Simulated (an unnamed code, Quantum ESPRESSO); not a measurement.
# Ir chain with one C atom in line: ballistic transmission, part 2 of 4

Aim: the zero-bias transmission with pwcond for this junction: Ir chain with one C atom in line.

Quantum ESPRESSO 7.5; plane-wave DFT, PBE, GBRV ultrasoft pseudopotentials; cross-check by the unnamed code with PAW datasets.

So far. Step 2 (SCF with pw.x): The run needed 36 iterations to bring the estimated error under 1e-07 Ry; the largest force on any atom, held or free, is 1.46 eV/Å.

## Step 3: The open system

Level of this step: transmission by pwcond, lead and junction from one cell; plane-wave DFT, PBE, GBRV ultrasoft pseudopotentials (Quantum ESPRESSO).

prefixt takes both regions from one run: the lead from 0 to bdl, the scattering region from bdl to bds (units of alat). ikind = 1 puts the same lead on both sides. The program's T_tot counts both spins in a run without spin; the tables below give T per spin.

File cond.in:

```
&inputcond
  outdir = './out'
  prefixt = 'scf'
  tran_file = 'cond.dat'
  bdl = 0.6133333333
  bds = 4.4556000000
  ikind = 1
  ewind = 4.0
  epsproj = 1e-05
  nz1 = 7
  energy0 = 2.0
  denergy = -0.1
/
1
  0.00000000 0.00000000 1.00000000
41
```

Run with:

```sh
$ OMP_NUM_THREADS=1 mpirun -n 4 pwcond.x -in cond.in > cond.out
```

Output:

```text
[banner, memory and clock lines left out]
Program PWCOND v.7.5 starts

          URL

     ./out/scf.save/

     IMPORTANT: XC functional enforced from input :
     Exchange-correlation= PBE
                           (   1   4   3   4   0   0   0)
     Any further DFT definition will be discarded
     Please, verify this is what you really want

     negative rho (up, down):  4.524E+00 0.000E+00
     Reading collected, re-writing distributed wavefunctions

===== INPUT FILE containing all the regions =====

     GEOMETRY:

     lattice parameter (alat)  =      14.1729  a.u.
     the volume                =   12684.8865 (a.u.)^3
     the cross section         =     200.8724 (a.u.)^2
     l of the unit cell        =       4.4556 (alat)
     number of atoms/cell      =           15
     number of atomic types    =            2

     crystal axes: (cart. coord. in units of alat)
               a(1) = (  1.0000  0.0000  0.0000 )
               a(2) = (  0.0000  1.0000  0.0000 )
               a(3) = (  0.0000  0.0000  4.4556 )

   Cartesian axes

     site n.     atom                  positions (alat units)
          1        Ir     tau(  1)=(  0.5000  0.5000  4.4556  )
          2        Ir     tau(  2)=(  0.5000  0.5000  0.3067  )
          3        Ir     tau(  3)=(  0.5000  0.5000  0.6133  )
          4        Ir     tau(  4)=(  0.5000  0.5000  0.9200  )
          5        Ir     tau(  5)=(  0.5000  0.5000  1.2267  )
          6        Ir     tau(  6)=(  0.5000  0.5000  1.5333  )
          7        Ir     tau(  7)=(  0.5000  0.5000  1.8400  )
          8        C      tau(  8)=(  0.5000  0.5000  2.0745  )
          9        Ir     tau(  9)=(  0.5000  0.5000  2.3089  )
         10        Ir     tau( 10)=(  0.5000  0.5000  2.6156  )
         11        Ir     tau( 11)=(  0.5000  0.5000  2.9223  )
         12        Ir     tau( 12)=(  0.5000  0.5000  3.2289  )
         13        Ir     tau( 13)=(  0.5000  0.5000  3.5356  )
         14        Ir     tau( 14)=(  0.5000  0.5000  3.8423  )
         15        Ir     tau( 15)=(  0.5000  0.5000  4.1489  )

     nr1s                      =           54
     nr2s                      =           54
     nr3s                      =          240
     nr1sx                     =           54
     nr2sx                     =           54
     nr3sx                     =          240
     nr1                       =           60
     nr2                       =           60
     nr3                       =          270
     nr1x                      =           60
     nr2x                      =           60
     nr3x                      =          270

 _______________________________
  Radii of nonlocal spheres:

     type       ibeta     ang. mom.          radius (alat units)
       Ir         1         0                    0.1805
       Ir         2         0                    0.1805
       Ir         3         1                    0.1805
       Ir         4         1                    0.1805
       Ir         5         1                    0.1805
       Ir         6         2                    0.1805
       Ir         7         2                    0.1805
       C          1         0                    0.0930
       C          2         0                    0.0930
       C          3         1                    0.0930
       C          4         1                    0.0930
----- General information -----

--- T calc. with identical leads (ikind=1) ---

     nrx                       =           54
     nry                       =           54
     nz1                       =            7

     energy0               =         2.0E+00
     denergy               =        -1.0E-01
     nenergy               =         41
     ecut2d                =         3.4E+01
     ewind                 =         4.0E+00
     epsproj               =         1.0E-05

     number of k_|| points=    1
                       cryst. coord.
        k(    1) = (   0.0000000   0.0000000), wk =   1.0000000
----- Information about left/right lead -----

     nocros                   =           21
     noins                    =           21
     norb                     =           63
     norbf                    =          281
     nrz                      =           33

      iorb      type   ibeta   ang. mom.   m       position (alat)
        1        1       1        0        1   taunew(   1)=(  0.5000  0.5000  0.0000)
        2        1       2        0        1   taunew(   2)=(  0.5000  0.5000  0.0000)
        3        1       3        1        1   taunew(   3)=(  0.5000  0.5000  0.0000)
        4        1       3        1        2   taunew(   4)=(  0.5000  0.5000  0.0000)
        5        1       3        1        3   taunew(   5)=(  0.5000  0.5000  0.0000)
        6        1       4        1        1   taunew(   6)=(  0.5000  0.5000  0.0000)
        7        1       4        1        2   taunew(   7)=(  0.5000  0.5000  0.0000)
        8        1       4        1        3   taunew(   8)=(  0.5000  0.5000  0.0000)
        9        1       5        1        1   taunew(   9)=(  0.5000  0.5000  0.0000)
       10        1       5        1        2   taunew(  10)=(  0.5000  0.5000  0.0000)
       11        1       5        1        3   taunew(  11)=(  0.5000  0.5000  0.0000)
       12        1       6        2        1   taunew(  12)=(  0.5000  0.5000  0.0000)
       13        1       6        2        2   taunew(  13)=(  0.5000  0.5000  0.0000)
       14        1       6        2        3   taunew(  14)=(  0.5000  0.5000  0.0000)
       15        1       6        2        4   taunew(  15)=(  0.5000  0.5000  0.0000)
       16        1       6        2        5   taunew(  16)=(  0.5000  0.5000  0.0000)
       17        1       7        2        1   taunew(  17)=(  0.5000  0.5000  0.0000)
       18        1       7        2        2   taunew(  18)=(  0.5000  0.5000  0.0000)
       19        1       7        2        3   taunew(  19)=(  0.5000  0.5000  0.0000)
       20        1       7        2        4   taunew(  20)=(  0.5000  0.5000  0.0000)
       21        1       7        2        5   taunew(  21)=(  0.5000  0.5000  0.0000)
       22        1       1        0        1   taunew(  22)=(  0.5000  0.5000  0.3067)
       23        1       2        0        1   taunew(  23)=(  0.5000  0.5000  0.3067)
       24        1       3        1        1   taunew(  24)=(  0.5000  0.5000  0.3067)
       25        1       3        1        2   taunew(  25)=(  0.5000  0.5000  0.3067)
       26        1       3        1        3   taunew(  26)=(  0.5000  0.5000  0.3067)
       27        1       4        1        1   taunew(  27)=(  0.5000  0.5000  0.3067)
[...]
---  ie =          2  ik =          1
 Nchannels of the left tip =            3
 Right moving states:
   k1(2pi/a)   k2(2pi/a)   E-Ef (eV)
  -0.0527216   0.0000009   1.9000000
  -0.0527216   0.0000009   1.9000000
  -0.2911368   0.0000132   1.9000000
 Left moving states:
   k1(2pi/a)   k2(2pi/a)   E-Ef (eV)
   0.0527216   0.0000009   1.9000000
   0.0527216   0.0000009   1.9000000
   0.2911368   0.0000132   1.9000000

 to transmit
 Band j to band i transmissions and reflections:
    j         i     |T_ij|^2    |R_ij|^2

    1 -->     1     0.25666     0.74334
    1 -->     2     0.00000     0.00000
    1 -->     3     0.00000     0.00000
   Total T_j, R_j =    0.25666  0.74334

    2 -->     1     0.00000     0.00000
    2 -->     2     0.25666     0.74334
    2 -->     3     0.00000     0.00000
   Total T_j, R_j =    0.25666  0.74334

    3 -->     1     0.00000     0.00000
    3 -->     2     0.00000     0.00000
    3 -->     3     0.73420     0.26580
   Total T_j, R_j =    0.73420  0.26580

E-Ef(ev), T(x2 spins) =    1.9000000   2.4950226
---  E-Ef =    1.8000000  k =    0.0000000   0.0000000
---  ie =          3  ik =          1
 Nchannels of the left tip =            3
 Right moving states:
   k1(2pi/a)   k2(2pi/a)   E-Ef (eV)
  -0.0696918   0.0000009   1.8000000
  -0.0696918   0.0000009   1.8000000
  -0.2967678   0.0000134   1.8000000
 Left moving states:
   k1(2pi/a)   k2(2pi/a)   E-Ef (eV)
   0.0696918   0.0000009   1.8000000
   0.0696918   0.0000009   1.8000000
   0.2967678   0.0000134   1.8000000

 to transmit
 Band j to band i transmissions and reflections:
    j         i     |T_ij|^2    |R_ij|^2

    1 -->     1     0.37328     0.62672
    1 -->     2     0.00000     0.00000
    1 -->     3     0.00000     0.00000
   Total T_j, R_j =    0.37328  0.62672

    2 -->     1     0.00000     0.00000
    2 -->     2     0.37328     0.62672
    2 -->     3     0.00000     0.00000
   Total T_j, R_j =    0.37328  0.62672

    3 -->     1     0.00000     0.00000
    3 -->     2     0.00000     0.00000
    3 -->     3     0.75035     0.24965
   Total T_j, R_j =    0.75035  0.24965

E-Ef(ev), T(x2 spins) =    1.8000000   2.9938007
[... further energies and points left out ...]
---  E-Ef =   -1.8000000  k =    0.0000000   0.0000000
---  ie =         39  ik =          1
 Nchannels of the left tip =            4
 Right moving states:
   k1(2pi/a)   k2(2pi/a)   E-Ef (eV)
   0.1692765   0.0000087  -1.8000000
  -0.4698703   0.0000058  -1.8000000
  -0.4742167   0.0000004  -1.8000000
  -0.4742167   0.0000004  -1.8000000
 Left moving states:
   k1(2pi/a)   k2(2pi/a)   E-Ef (eV)
  -0.1692765   0.0000087  -1.8000000
   0.4698703   0.0000059  -1.8000000
   0.4742167   0.0000004  -1.8000000
   0.4742167   0.0000004  -1.8000000

 to transmit
 Band j to band i transmissions and reflections:
    j         i     |T_ij|^2    |R_ij|^2

    1 -->     1     0.00828     0.92973
    1 -->     2     0.04272     0.01927
    1 -->     3     0.00000     0.00000
    1 -->     4     0.00000     0.00000
   Total T_j, R_j =    0.05101  0.94899

    2 -->     1     0.04591     0.01927
    2 -->     2     0.62414     0.31068
    2 -->     3     0.00000     0.00000
    2 -->     4     0.00000     0.00000
   Total T_j, R_j =    0.67005  0.32995

    3 -->     1     0.00000     0.00000
    3 -->     2     0.00000     0.00000
    3 -->     3     0.99111     0.00000
    3 -->     4     0.00000     0.00889
   Total T_j, R_j =    0.99111  0.00889

    4 -->     1     0.00000     0.00000
    4 -->     2     0.00000     0.00000
    4 -->     3     0.00000     0.00889
    4 -->     4     0.99111     0.00000
   Total T_j, R_j =    0.99111  0.00889

E-Ef(ev), T(x2 spins) =   -1.8000000   5.4065532
---  E-Ef =   -1.9000000  k =    0.0000000   0.0000000
---  ie =         40  ik =          1
 Nchannels of the left tip =            4
 Right moving states:
   k1(2pi/a)   k2(2pi/a)   E-Ef (eV)
   0.1014897   0.0000084  -1.9000000
  -0.4761058   0.0000062  -1.9000000
  -0.4861101   0.0000004  -1.9000000
  -0.4861101   0.0000004  -1.9000000
 Left moving states:
   k1(2pi/a)   k2(2pi/a)   E-Ef (eV)
  -0.1014897   0.0000085  -1.9000000
   0.4761058   0.0000062  -1.9000000
   0.4861101   0.0000004  -1.9000000
   0.4861101   0.0000004  -1.9000000

 to transmit
 Band j to band i transmissions and reflections:
    j         i     |T_ij|^2    |R_ij|^2

    1 -->     1     0.00231     0.96349
    1 -->     2     0.02483     0.00936
    1 -->     3     0.00000     0.00000
    1 -->     4     0.00000     0.00000
   Total T_j, R_j =    0.02714  0.97286

    2 -->     1     0.02051     0.00937
    2 -->     2     0.62829     0.34182
    2 -->     3     0.00000     0.00000
    2 -->     4     0.00000     0.00000
   Total T_j, R_j =    0.64880  0.35120

    3 -->     1     0.00000     0.00000
    3 -->     2     0.00000     0.00000
    3 -->     3     0.99239     0.00000
    3 -->     4     0.00000     0.00761
   Total T_j, R_j =    0.99239  0.00761

    4 -->     1     0.00000     0.00000
    4 -->     2     0.00000     0.00000
    4 -->     3     0.00000     0.00761
    4 -->     4     0.99239     0.00000
   Total T_j, R_j =    0.99239  0.00761

E-Ef(ev), T(x2 spins) =   -1.9000000   5.3214615
---  E-Ef =   -2.0000000  k =    0.0000000   0.0000000
---  ie =         41  ik =          1
 Nchannels of the left tip =            3
 Right moving states:
   k1(2pi/a)   k2(2pi/a)   E-Ef (eV)
  -0.4823138   0.0000064  -2.0000000
  -0.4983845   0.0000004  -2.0000000
  -0.4983845   0.0000004  -2.0000000
 Left moving states:
   k1(2pi/a)   k2(2pi/a)   E-Ef (eV)
   0.4823138   0.0000064  -2.0000000
   0.4983845   0.0000004  -2.0000000
   0.4983845   0.0000004  -2.0000000

 to transmit
 Band j to band i transmissions and reflections:
    j         i     |T_ij|^2    |R_ij|^2

    1 -->     1     0.62576     0.37424
    1 -->     2     0.00000     0.00000
    1 -->     3     0.00000     0.00000
   Total T_j, R_j =    0.62576  0.37424

    2 -->     1     0.00000     0.00000
    2 -->     2     0.79325     0.00001
    2 -->     3     0.00000     0.20675
   Total T_j, R_j =    0.79325  0.20675

    3 -->     1     0.00000     0.00000
    3 -->     2     0.00000     0.20675
    3 -->     3     0.79325     0.00001
   Total T_j, R_j =    0.79325  0.20675

E-Ef(ev), T(x2 spins) =   -2.0000000   4.4244915
   T_tot     2.00000      0.18593E+01
   T_tot     1.90000      0.24950E+01
   T_tot     1.80000      0.29938E+01
   T_tot     1.70000      0.33946E+01
   T_tot     1.60000      0.37254E+01
   T_tot     1.50000      0.40075E+01
   T_tot     1.40000      0.42579E+01
   T_tot     1.30000      0.44894E+01
   T_tot     1.20000      0.47111E+01
   T_tot     1.10000      0.49254E+01
   T_tot     1.00000      0.51144E+01
   T_tot     0.90000      0.52022E+01
   T_tot     0.80000      0.53217E+01
   T_tot     0.70000      0.54201E+01
   T_tot     0.60000      0.55052E+01
   T_tot     0.50000      0.55774E+01
   T_tot     0.40000      0.56349E+01
   T_tot     0.30000      0.56795E+01
   T_tot     0.20000      0.57152E+01
   T_tot     0.10000      0.57447E+01
   T_tot    -0.00000      0.65797E+01
   T_tot    -0.10000      0.65456E+01
   T_tot    -0.20000      0.60918E+01
   T_tot    -0.30000      0.59805E+01
   T_tot    -0.40000      0.59303E+01
   T_tot    -0.50000      0.58897E+01
   T_tot    -0.60000      0.58793E+01
   T_tot    -0.70000      0.58482E+01
   T_tot    -0.80000      0.58248E+01
   T_tot    -0.90000      0.57811E+01
   T_tot    -1.00000      0.57494E+01
   T_tot    -1.10000      0.56719E+01
   T_tot    -1.20000      0.56250E+01
   T_tot    -1.30000      0.55908E+01
   T_tot    -1.40000      0.55704E+01
   T_tot    -1.50000      0.55493E+01
   T_tot    -1.60000      0.55112E+01
   T_tot    -1.70000      0.54610E+01
   T_tot    -1.80000      0.54066E+01
   T_tot    -1.90000      0.53215E+01
   T_tot    -2.00000      0.44245E+01

Note: The following floating-point exceptions are signalling: IEEE_UNDERFLOW_FLAG
Note: The following floating-point exceptions are signalling: IEEE_UNDERFLOW_FLAG
Note: The following floating-point exceptions are signalling: IEEE_UNDERFLOW_FLAG
Note: The following floating-point exceptions are signalling: IEEE_UNDERFLOW_FLAG
```

Read from the output:

| Property | Result |
| --- | --- |
| lead channels at the Fermi level, one spin | 6 |
| transmission at the Fermi level, one spin | 3.290 |
| conductance | 3.290 G₀ |

Per spin. The open channels by energy, zero at the Fermi level:

energy (eV), open channels and a bar from the least value:
```
    -2.00       3.00 
    -1.80       4.00 ##########
    -1.60       4.00 ##########
    -1.40       6.00 ##############################
    -1.20       6.00 ##############################
    -1.00       6.00 ##############################
    -0.90       6.00 ##############################
    -0.70       6.00 ##############################
    -0.50       6.00 ##############################
    -0.30       6.00 ##############################
    -0.10       6.00 ##############################
     0.00       6.00 ##############################
     0.10       4.00 ##########
     0.30       4.00 ##########
     0.50       4.00 ##########
     0.70       4.00 ##########
     0.90       4.00 ##########
     1.00       3.00 
     1.20       3.00 
     1.40       3.00 
     1.60       3.00 
     1.80       3.00 
     2.00       3.00
```

Per spin. Table of transmission by energy, zero at the Fermi level:

energy (eV), transmission and a bar from the least value:
```
    -2.00       2.21 ################
    -1.80       2.70 #######################
    -1.60       2.76 #######################
    -1.40       2.79 ########################
    -1.20       2.81 ########################
    -1.00       2.87 #########################
    -0.90       2.89 #########################
    -0.70       2.92 #########################
    -0.50       2.94 ##########################
    -0.30       2.99 ##########################
    -0.10       3.27 ##############################
     0.00       3.29 ##############################
     0.10       2.87 #########################
     0.30       2.84 ########################
     0.50       2.79 ########################
     0.70       2.71 #######################
     0.90       2.60 #####################
     1.00       2.56 #####################
     1.20       2.36 ##################
     1.40       2.13 ###############
     1.60       1.86 ############
     1.80       1.50 #######
     2.00       0.93
```

The run is unpolarised; a magnetic state was not tried, may lie lower and would change T.

At no point does T exceed the number of channels. That doesn't clear the run: at some energies its lead has fewer channels than the second code's.

(Continued in part 3 of 4.)

[Logs are printed without paths, hosts, clocks, repeated set-up lines and the standing remarks that a program may print on its own settings, such as how far it seeks lower states.]

[Hosts, paths, dates, database ids (printed as entryN), source tags and the programs' standing remarks are cut or masked in the printed files.]

[Maps of the electrostatic potential energy from the unnamed code leave out the sawtooth potential of an applied field or a dipole correction, so their vacuum need not be flat; planar profiles and work functions include it.]
